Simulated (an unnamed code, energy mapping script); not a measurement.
# CoTe in the NiAs structure: energy mapping under PBE0

Aim: the exchange couplings of CoTe in the NiAs structure from the energies of a few collinear orders, and the ordering temperature that they give.

Main program and level: unnamed code; PBE0; plane waves, collinear spin, no spin–orbit coupling.

### Step 1. Starting point

It takes space group P6_3/mmc (No. 194, hexagonal). The conventional cell has a = 4.161 Å, b = 4.161 Å, c = 5.271 Å, α = 90.00°, β = 90.00°, γ = 120.00°. Co has 2 Co at 2.64 Å and 6 Te at 2.74 Å nearest. Te has 6 Co at 2.74 Å nearest. NiAs prototype, lattice guessed from radii. Farther neighbours and most contacts between anions are not listed.

This cell was built for the study (NiAs prototype, lattice guessed from radii), not taken from an experiment; the compound need not form in this structure.

The cell was relaxed beforehand in the unnamed code under PBE with U = 2.8 eV on Co d, ortho-atomic projectors, from parallel moments.

Exact exchange localises the open shell without a U to choose, and it is dear.

### Step 2. Run 1 (parallel; cell A, 4 atoms)

The parallel order is the zero of energy for this cell and mesh.

The input, input.yaml:

```yaml
crystal:
  lattice:
    - [4.161063523, 0.0, 0.0]
    - [-2.080531761, 3.603586718, 0.0]
    - [0.0, 0.0, 5.271396551]
  atoms:
    - { symbol: Co, position: [0.0, 0.0, 0.0], spin: 3.0 }
    - { symbol: Co, position: [0.0, 0.0, 0.5], spin: 3.0 }
    - { symbol: Te, position: [0.333333333, 0.666666667, 0.25] }
    - { symbol: Te, position: [0.666666667, 0.333333333, 0.75] }
magnetization:
  spin_polarized: true
kpoints:
  mp_grid: { grid: [5, 5, 3] }
hamiltonian:
  xc: pbe0
scf:
  occupations: { method: fermi_dirac, width: 0.05 }
output:
  eigenvalues: true
```

Launch:

```
dft run input.yaml --threads 4 --pin off --max-ram 8192MiB --backend cpu --events-out ev --progress --plain --runs-dir out
```

Numbers of over 12 decimals in the logs are rounded to 6 here.

The program printed:

```text
Engine: dft, aarch64-unknown-linux-gnu
Pseudopotentials: kind: paw
Pseudopotential: Co, paw, valence charge 17, recommended cutoff 420 eV (normal), Co.paw
Pseudopotential: Te, paw, valence charge 16, recommended cutoff 420 eV (normal), Te.paw
Functional definition: PBE0
  parameter a = 0.25
  parameter kappa = 0.804
  parameter beta = 0.066725
  exchange = (1 - a)*pbe_x(kappa = kappa, mu = beta*pi^2/3) + a*exact_x
  correlation = pbe_c(beta = beta)
Crystal: 4 atoms, lattice volume = 79.043 Å³
Basis set: ecut = 420 eV, 1535 PW (Γ)
Bands: 44, of which v1, the nominal top of the filled ones, is band 33 counted from 1 (32 counted from 0)
Symmetry: 24 space group operations
Space group: P63/mmc (ITA 194), of the structure as read, at distance tolerance 4.3e-5 Å
Magnetic group: BNS 194.263 (UNI 1493), of the structure as read, at distance tolerance 4.3e-5 Å
k-points: 10 of 75
Non-local potential: Co, projectors of the file, l = 0: 3, l = 1: 2, l = 2: 3, l = 3: 1
Non-local potential: Te, projectors of the file, l = 0: 2, l = 1: 2, l = 2: 2, l = 3: 2
PAW form: soft (Blöchl's): semilocal exchange-correlation on the pseudo side does not see the compensation charge
PAW frozen core: Co, regenerated for the run's functional, and the local potential with it (the file was generated under x = pbe(κ = 0.804, μ = 0.219515), c = pbe(β = 0.066725))
PAW frozen core: Te, regenerated for the run's functional, and the local potential with it (the file was generated under x = pbe(κ = 0.804, μ = 0.219515), c = pbe(β = 0.066725))
PAW one-centre angular grid: Co, 590 points (default); XC on 64 Gauss nodes
PAW one-centre angular grid: Te, 590 points (default); XC on 64 Gauss nodes
Initial density: superposition of atomic densities (chi_scale 0.1, normalization cell)
Starting moments: Σ|m| = 6 μB on 2 of 4 sites
Initial wavefunctions: pseudopotential atomic-orbital guess
Functional: x = pbe(κ = 0.804, μ = 0.219515), c = pbe(β = 0.066725), warm-up for x = 0.75 pbe(κ = 0.804, μ = 0.219515) + 0.25 exact, c = pbe(β = 0.066725)
iter 1 solved again at ethr=4.74e-2 eV; its pass at ethr=1.00e-1 eV (dr2=3.13e1 eV) is discarded
SCF iter   1: F=—  HF=-24214.011239 eV  |F-HF|=—  |Δ(HF+E_count)|=         —  Δρ=2.29e-1 (↑4.63e-2 ↓2.29e-1)  dr2=3.14e1  dr2_m=1.28e1  M=1.719 μB ∫|m|=1.995 μB  β_m=0.30  ethr=4.74e-2  ⟨swp⟩=2.1  Hψ=4329  notcnv=0
preconditioner: auto → Kerker (q_TF=auto, 2.648 Å⁻¹)  [metal: Δε(μ)=0.035 eV  Ē_g=9.636 eV  σ=0.050 eV  W_gap=0.17  n_scr=22 (ndim 8)  ℏωp=22.9 eV  f_vac=0.000  D(μ)=2.80/eV (n_scr^D=22)]
spin=Collinear: Kerker preconditioning applied to the charge; magnetization (m = ρ↑ − ρ↓) channel mixes plain (no charge-response kernel on spin).
SCF iter   2: F=—  HF=-24212.373161 eV  |F-HF|=—  |Δ(HF+E_count)|=    1.64e0  Δρ=8.52e-2 (↑8.52e-2 ↓2.98e-2)  dr2=3.15e0  dr2_m=1.20e0  M=3.357 μB ∫|m|=3.452 μB  β_m=0.30  ethr=4.74e-2  ⟨swp⟩=3.1  Hψ=1861  notcnv=0
SCF iter   3: F=—  HF=-24212.034234 eV  |F-HF|=—  |Δ(HF+E_count)|=   3.39e-1  Δρ=5.83e-2 (↑5.04e-2 ↓5.83e-2)  dr2=1.46e0  dr2_m=1.98e0  M=2.556 μB ∫|m|=2.800 μB  β_m=0.30  ethr=4.78e-3  ⟨swp⟩=3.5  Hψ=2034  notcnv=0  defer=4
SCF iter   4: F=—  HF=-24212.031108 eV  |F-HF|=—  |Δ(HF+E_count)|=   3.13e-3  Δρ=3.10e-2 (↑3.10e-2 ↓1.49e-2)  dr2=1.68e0  dr2_m=1.08e-1  M=3.434 μB ∫|m|=3.506 μB  β_m=1.00  ethr=2.21e-3  ⟨swp⟩=4.5  Hψ=2312  notcnv=0
iter 5 solved again at ethr=8.60e-5 eV; its pass at ethr=2.21e-3 eV (dr2=5.67e-2 eV) is discarded
SCF iter   5: F=—  HF=-24211.932344 eV  |F-HF|=—  |Δ(HF+E_count)|=   9.88e-2  Δρ=1.87e-2 (↑1.87e-2 ↓1.27e-2)  dr2=5.05e-2  dr2_m=1.71e-1  M=2.935 μB ∫|m|=3.124 μB  β_m=0.30  ethr=8.60e-5  ⟨swp⟩=4.1  Hψ=3638  notcnv=0  defer=5
eigensolver tolerance schedule: the retry pair's looser diagonalisation over-reported the residual by 0.12 of it (diagonalisation noise at 0.13 of the residual, at the tolerance the schedule requests for it); recorded, not acted on — ethr = c·dr2/N_el stays at c = 1.0e-1
SCF iter   6: F=—  HF=-24211.948250 eV  |F-HF|=—  |Δ(HF+E_count)|=   1.59e-2  Δρ=1.65e-2 (↑1.31e-2 ↓1.65e-2)  dr2=7.63e-3  dr2_m=1.58e-1  M=2.821 μB ∫|m|=3.022 μB  β_m=0.30  ethr=7.66e-5  ⟨swp⟩=3.1  Hψ=1950  notcnv=0  defer=4
Mixer restart at iter 6: flushing history
spin-set hold released at iteration 6 (site moments contracting): the magnetisation degrees of freedom join the quasi-Newton model from the next iteration; the mixer history was flushed
SCF iter   7: F=—  HF=-24211.972353 eV  |F-HF|=—  |Δ(HF+E_count)|=   2.41e-2  Δρ=1.72e-2 (↑1.11e-2 ↓1.72e-2)  dr2=2.52e-2  dr2_m=1.44e-1  M=2.727 μB ∫|m|=2.932 μB  β_m=0.54  ethr=1.16e-5  ⟨swp⟩=3.2  Hψ=1850  notcnv=0
[...]
SCF 1 converged in 36 iterations: F = -24212.031883 eV  dr2 = 1.07e-11
  greatest PAW one-centre occupation: 1.002 electrons in one spin orbital (limit 2), on the Co atom at site 0 (counted from 0), in its partial waves of l = 1
Initial density: handed on by an earlier stage of this run
Starting moments: Σ|m| = 6 μB on 2 of 4 sites; this step starts from the density that it was given
Initial wavefunctions: those handed on with the density
Functional: x = 0.75 pbe(κ = 0.804, μ = 0.219515) + 0.25 exact, c = pbe(β = 0.066725)
Frozen-core exchange: fock
[...]
SCF 7 converged in 5 iterations: F = -24216.610489 eV  dr2 = 3.00e-8
hybrid outer 6: dexx = +2.153e-3 eV, tail = 1.74e-2 eV, magnetization grown 1.0093 times (not accepted), Δε = 7.14e-2 eV (about 1.02e-1 eV left of the loop's levels)
Frozen-core exchange: fock
[...]
preconditioner: auto → none  [insulator: Δε(μ)=0.340 eV  Ē_g=11.661 eV  σ=0.050 eV  W_gap=0.52  n_scr=22 (ndim 8)  ℏωp=22.9 eV  f_vac=0.017  D(μ)=0.44/eV (n_scr^D=0)]
[...]
SCF 8 converged in 14 iterations: F = -24216.617617 eV  dr2 = 8.20e-8
hybrid outer 7: dexx = +1.278e-2 eV, tail = inf eV, magnetization grown 1.0189 times (not accepted), Δε = 2.99e-1 eV (about 5.59e-1 eV left of the loop's levels)
Frozen-core exchange: fock
[...]
preconditioner: auto → none  [insulator: Δε(μ)=0.328 eV  Ē_g=11.671 eV  σ=0.050 eV  W_gap=0.51  n_scr=22 (ndim 8)  ℏωp=22.9 eV  f_vac=0.017  D(μ)=0.43/eV (n_scr^D=0)]
[...]
SCF 9 stopped early in 5 iterations: F = -24216.621091 eV  dr2 = 2.13e-5
hybrid outer 8: dexx = +8.478e-4 eV, tail = inf eV, Δε = 1.68e-1 eV (about 2.79e-1 eV left of the loop's levels)
Frozen-core exchange: fock
[...]
preconditioner: auto → none  [insulator: Δε(μ)=0.309 eV  Ē_g=11.684 eV  σ=0.050 eV  W_gap=0.51  n_scr=22 (ndim 8)  ℏωp=22.9 eV  f_vac=0.017  D(μ)=0.43/eV (n_scr^D=0)]
[...]
Mixer restart at iter 6: flushing history
SCF iter   7: F=—  HF=-24216.621194 eV  |F-HF|=—  |Δ(HF+E_count)|=   5.91e-6  Δρ=5.20e-5 (↑1.15e-5 ↓5.20e-5)  dr2=1.98e-6  dr2_m=6.16e-7  M=2.536 μB ∫|m|=4.222 μB  β_m=0.72  ethr=8.48e-12  ⟨swp⟩=5.5  Hψ=2793  notcnv=0
SCF iter   8: F=—  HF=-24216.621196 eV  |F-HF|=—  |Δ(HF+E_count)|=   2.66e-6  Δρ=3.96e-5 (↑8.14e-6 ↓3.96e-5)  dr2=1.19e-6  dr2_m=3.91e-7  M=2.536 μB ∫|m|=4.222 μB  β_m=0.44  ethr=8.48e-12  ⟨swp⟩=5.2  Hψ=2700  notcnv=0  defer=1
SCF iter   9: F=—  HF=-24216.621199 eV  |F-HF|=—  |Δ(HF+E_count)|=   3.11e-6  Δρ=2.33e-5 (↑7.71e-6 ↓2.33e-5)  dr2=4.82e-7  dr2_m=1.37e-7  M=2.536 μB ∫|m|=4.222 μB  β_m=0.76  ethr=8.48e-12  ⟨swp⟩=5.6  Hψ=3011  notcnv=0
SCF iter  10: F=—  HF=-24216.621202 eV  |F-HF|=—  |Δ(HF+E_count)|=   2.07e-6  Δρ=2.32e-5 (↑2.32e-5 ↓1.32e-5)  dr2=7.46e-7  dr2_m=2.79e-8  M=2.536 μB ∫|m|=4.222 μB  β_m=0.57  ethr=8.48e-12  ⟨swp⟩=5.7  Hψ=3195  notcnv=0
SCF iter  11: F=—  HF=-24216.621201 eV  |F-HF|=—  |Δ(HF+E_count)|=   5.70e-8  Δρ=5.22e-6 (↑3.20e-6 ↓5.22e-6)  dr2=6.12e-9  dr2_m=1.27e-8  M=2.536 μB ∫|m|=4.222 μB  β_m=0.78  ethr=8.48e-12  ⟨swp⟩=5.0  Hψ=2702  notcnv=0  defer=1
SCF iter  12: F=—  HF=-24216.621201 eV  |F-HF|=—  |Δ(HF+E_count)|=   1.88e-8  Δρ=1.73e-6 (↑1.62e-6 ↓1.73e-6)  dr2=5.80e-10  dr2_m=1.99e-9  M=2.536 μB ∫|m|=4.222 μB  β_m=0.89  ethr=3.53e-12  ⟨swp⟩=4.7  Hψ=2405  notcnv=0  defer=1
SCF iter  13: F=-24216.621201 eV  HF=-24216.621201 eV  |F-HF|=1.24e-10  |Δ(HF+E_count)|=   2.57e-9  Δρ=3.12e-7 (↑3.12e-7 ↓1.87e-7)  dr2=1.14e-10  dr2_m=2.20e-11  M=2.536 μB ∫|m|=4.222 μB  ethr=2.50e-12 (applied; sched 1.00e-12)  ⟨swp⟩=4.1  Hψ=2338  notcnv=0
SCF 10 converged in 13 iterations: F = -24216.621201 eV  dr2 = 1.14e-10
hybrid outer 9: dexx = +1.849e-4 eV, tail = 2.83e-5 eV, magnetization grown 1.0065 times (not accepted), Δε = 1.53e-2 eV (about 3.52e-3 eV left of the loop's levels)
Frozen-core exchange: fock
SCF iter   1: F=—  HF=-24216.621201 eV  |F-HF|=—  |Δ(HF+E_count)|=         —  Δρ=1.93e-6 (↑1.37e-6 ↓1.93e-6)  dr2=4.61e-9  dr2_m=1.28e-9  M=2.536 μB ∫|m|=4.222 μB  β_m=0.30  ethr=2.19e-9  ⟨swp⟩=3.4  Hψ=2044  notcnv=0
preconditioner: auto → none  [insulator: Δε(μ)=0.311 eV  Ē_g=11.685 eV  σ=0.050 eV  W_gap=0.52  n_scr=22 (ndim 8)  ℏωp=22.9 eV  f_vac=0.017  D(μ)=0.44/eV (n_scr^D=0)]
SCF iter   2: F=-24216.621201 eV  HF=-24216.621201 eV  |F-HF|=5.68e-10  |Δ(HF+E_count)|=   7.63e-9  Δρ=2.36e-6 (↑7.74e-7 ↓2.36e-6)  dr2=2.35e-9  dr2_m=1.54e-9  M=2.536 μB ∫|m|=4.222 μB  ethr=3.37e-12  ⟨swp⟩=4.2  Hψ=2245  notcnv=0  defer=1
SCF 11 converged in 2 iterations: F = -24216.621201 eV  dr2 = 2.35e-9
hybrid outer 10: dexx = +9.122e-9 eV, tail = 5.64e-8 eV, Δε = 3.07e-4 eV (about 2.06e-4 eV left of the loop's levels)
this state was not tested for a lower state beside it, because the functional holds exact exchange (a hybrid, or Hartree-Fock), whose exchange loop this test does not read (fock_operator); the stability check (scf.self_checks: high) cannot read this state: a pseudopotential is PAW: the check reads norm-conserving sets alone
hybrid SCF converged: 10 outer / 76 inner (+36 warm-up), last move |dexx| = 9.12e-9 eV, tail = 5.64e-8 eV
Magnetization: 2.5356 μB (34.2678 up, 31.7322 down)
Absolute magnetization: 4.2242 μB (∫|ρ↑−ρ↓|, with the PAW one-centre terms)
Spin contamination: 0.6854 ħ² per cell (⟨S²⟩ above its minimum at these occupations)
Per-site moments (μB) at R_I (Å): [(1.678601, 1.087226), (1.678601, 1.087226), (-0.239300, 1.130296), (-0.239300, 1.130296)]
Free energy (F): -24216.621201 eV
Frozen-core exchange: fock
Harris-Foulkes:  -24216.621201 eV  (|F-HF|=5.68e-10)
Internal energy: -24216.617815 eV  (E = F + TS)
E sigma→0 (E₀):  -24216.619508 eV
Entropy (-TS):   -0.003385 eV (-0.846 meV/atom)
Fermi energy:    12.952675 eV
--- Per-component energies (eV) ---
  E_band       = -1242.210649
  E_kinetic    = 1263.955971
  E_local      = -9235.459267  (includes V_loc(G=0)·N_el)
  E_nonlocal   = 317.143604
  E_hartree    = 4502.121182
  E_xc         = -433.368766
  E_vxc        = -472.671475  (∫ρ·V_xc dr)
  E_exx        = -288.601998  (= α·E_x^exact, valence–valence)
  E_paw        = -12222.210248  (= ΣΔE_a)
  E_vpaw       = -1542.217526  (= ΣTr[D̂ρ^β])
  E_aug_tail   = -0.000179  (compensation charges beyond the density's cutoff)
  E_ewald      = -8119.428855
  E_core_change = -0.769260  (= ΣΔE_core)
  E_smearing   = -0.003385  (= −TS)
  E_closure    = -0.000000  (closes the sum)
  Σ components = -24216.621201   (vs F -24216.621201, Δ=3.64e-12)
--- Band table (eV; the first three rows and the last of 20) ---
  k-point 0 ↑: bands = [... 29 lower, 9.7403, 11.4259, 11.7822, 11.7822, 14.0629, 14.0629, 15.5141, 15.9232, ... 7 higher]
  k-point 1 ↑: bands = [... 29 lower, 9.4580, 10.8754, 12.5689, 12.6076, 12.6076, 13.8735, 13.8735, 17.1102, ... 7 higher]
  k-point 2 ↑: bands = [... 29 lower, 9.7703, 9.9301, 10.7595, 11.2460, 12.3493, 14.7553, 15.0231, 17.4795, ... 7 higher]
  k-point 9 ↓: bands = [... 29 lower, 11.0705, 11.1238, 11.8724, 16.3587, 16.4430, 17.3903, 17.6540, 18.9840, ... 7 higher]
```

The job ended after 75 s (4 threads of Arm Neoverse V1, shared host; peak memory 1.4 GiB).

Spin moment in the sphere by atom:

| atom | spin moment in the sphere (μB) |
| --- | --- |
| Co1 | 1.68 |
| Co2 | 1.68 |
| Te3 | -0.24 |
| Te4 | -0.24 |

The run ends ferromagnetic.

### Step 3. Compensated +− start in cell A (4 atoms)

This order reverses 2 of the 2 neighbours at 2.64 Å and 0 of the 6 neighbours at 4.16 Å, counted for an average magnetic atom.

input.yaml, as its differences from that of step 2:

```diff
@@ -7,3 +7,3 @@
     - { symbol: Co, position: [0.0, 0.0, 0.0], spin: 3.0 }
-    - { symbol: Co, position: [0.0, 0.0, 0.5], spin: 3.0 }
+    - { symbol: Co, position: [0.0, 0.0, 0.5], spin: -3.0 }
     - { symbol: Te, position: [0.333333333, 0.666666667, 0.25] }
```

The program printed:

```text
[...]
Crystal: 4 atoms, lattice volume = 79.043 Å³
Basis set: ecut = 420 eV, 1535 PW (Γ)
Bands: 44, of which v1, the nominal top of the filled ones, is band 33 counted from 1 (32 counted from 0)
Symmetry: 12 space group operations
[...]
k-points: 12 of 75
[...]
Starting moments: Σ|m| = 6 μB on 2 of 4 sites
Starting magnetic order: altermagnet, g-wave, bulk spin-momentum locking; spin-degenerate planes through Γ normal to [0 0 1], [1 -1 0], [1 2 0], [2 1 0] of the run's lattice
[...]
SCF iter  64: F=-24212.033691 eV  HF=-24212.033691 eV  |F-HF|=3.27e-11  |Δ(HF+E_count)|=  3.06e-10  Δρ=2.76e-7 (↑1.87e-7 ↓2.76e-7)  dr2=5.13e-11  dr2_m=2.21e-11  M=-0.000 μB ∫|m|=1.998 μB  ethr=2.07e-12 (applied; sched 1.24e-12)  ⟨swp⟩=4.1  Hψ=2668  notcnv=0
SCF 1 converged in 64 iterations: F = -24212.033691 eV  dr2 = 5.13e-11
[...]
Frozen-core exchange: fock
[...]
SCF 2 converged in 12 iterations: F = -24214.684576 eV  dr2 = 3.67e-8
[...]
hybrid outer 1: dexx = +4.837e-1 eV, tail = 9.92e-1 eV
Frozen-core exchange: fock
[...]
SCF 3 converged in 11 iterations: F = -24215.480863 eV  dr2 = 5.34e-8
[...]
Frozen-core exchange: fock
[...]
SCF 4 converged in 9 iterations: F = -24215.862483 eV  dr2 = 2.20e-8
[...]
Frozen-core exchange: fock
[...]
SCF 5 converged in 7 iterations: F = -24215.989395 eV  dr2 = 2.67e-8
[...]
Frozen-core exchange: fock
[...]
SCF 6 converged in 7 iterations: F = -24216.023712 eV  dr2 = 3.63e-8
[...]
Frozen-core exchange: fock
[...]
SCF 7 converged in 7 iterations: F = -24216.065080 eV  dr2 = 1.70e-8
[...]
Frozen-core exchange: fock
[...]
SCF 8 converged in 6 iterations: F = -24216.131554 eV  dr2 = 5.33e-8
[...]
Frozen-core exchange: fock
[...]
SCF 9 stopped early in 6 iterations: F = -24216.150217 eV  dr2 = 2.65e-4
[...]
Frozen-core exchange: fock
[...]
SCF 10 stopped early in 28 iterations: F = -24216.153491 eV  dr2 = 3.61e-7
[...]
Frozen-core exchange: fock
[...]
SCF 11 converged in 6 iterations: F = -24216.153513 eV  dr2 = 3.24e-8
[...]
at 2 of the mixer's solves, all of them in the SCFs whose states led to this one, it left a direction of its history that read negative out of its fit and stepped the other way along it
[...]
Magnetization: -0.0268 μB (32.9866 up, 33.0134 down)
Absolute magnetization: 4.1029 μB (∫|ρ↑−ρ↓|, with the PAW one-centre terms)
[...]
Per-site moments (μB) at R_I (Å): [(1.825957, 1.087226), (-1.832944, 1.087226), (-0.00615545, 1.130296), (-0.00615545, 1.130296)]
Free energy (F): -24216.153513 eV
Frozen-core exchange: fock
[...]
Internal energy: -24216.152712 eV  (E = F + TS)
E sigma→0 (E₀):  -24216.153112 eV
Entropy (-TS):   -0.000801 eV (-0.200 meV/atom)
Fermi energy:    12.805561 eV
[...]
--- Band table (eV; the first three rows and the last of 24) ---
  k-point 0 ↑: bands = [... 29 lower, 11.5278, 11.8154, 11.8154, 13.4181, 15.2345, 15.9552, 17.0470, 17.0470, ... 7 higher]
  k-point 1 ↑: bands = [... 29 lower, 11.0219, 11.7848, 12.5163, 12.5163, 13.0442, 17.2368, 17.3397, 17.3397, ... 7 higher]
  k-point 2 ↑: bands = [... 29 lower, 10.9870, 11.2155, 12.1099, 13.0818, 14.5097, 16.6035, 17.3675, 17.7263, ... 7 higher]
  k-point 11 ↓: bands = [... 29 lower, 10.8312, 10.9711, 11.0340, 12.1137, 13.5014, 16.9679, 17.3897, 18.7045, ... 7 higher]
```

Run time: 1.8 min. Hardware: 4 threads; peak memory 1.5 GiB; 6.7 min of CPU time.

Spin moment in the sphere by atom:

| atom | spin moment in the sphere (μB) |
| --- | --- |
| Co1 | 1.83 |
| Co2 | -1.83 |
| Te3 | -0.01 |
| Te4 | -0.01 |

The run ends antiferromagnetic, 233.20 meV a magnetic atom above the parallel order of its cell.

(Part 1 of 2 ends here.)

[Logs and program files are shortened in this print: banners, set-up blocks, solver, clock and traceback lines can be left out without a mark of their own.]

[Logs are printed without paths, hosts, clocks, repeated set-up lines and the standing remarks that a program may print on its own settings, such as how far it seeks lower states.]

[Hosts, paths, dates, database ids (printed as entryN), source tags and the programs' standing remarks are cut or masked in the printed files.]

[Where a cell is said to come from a database of computed structures, the database is the Materials Project.]
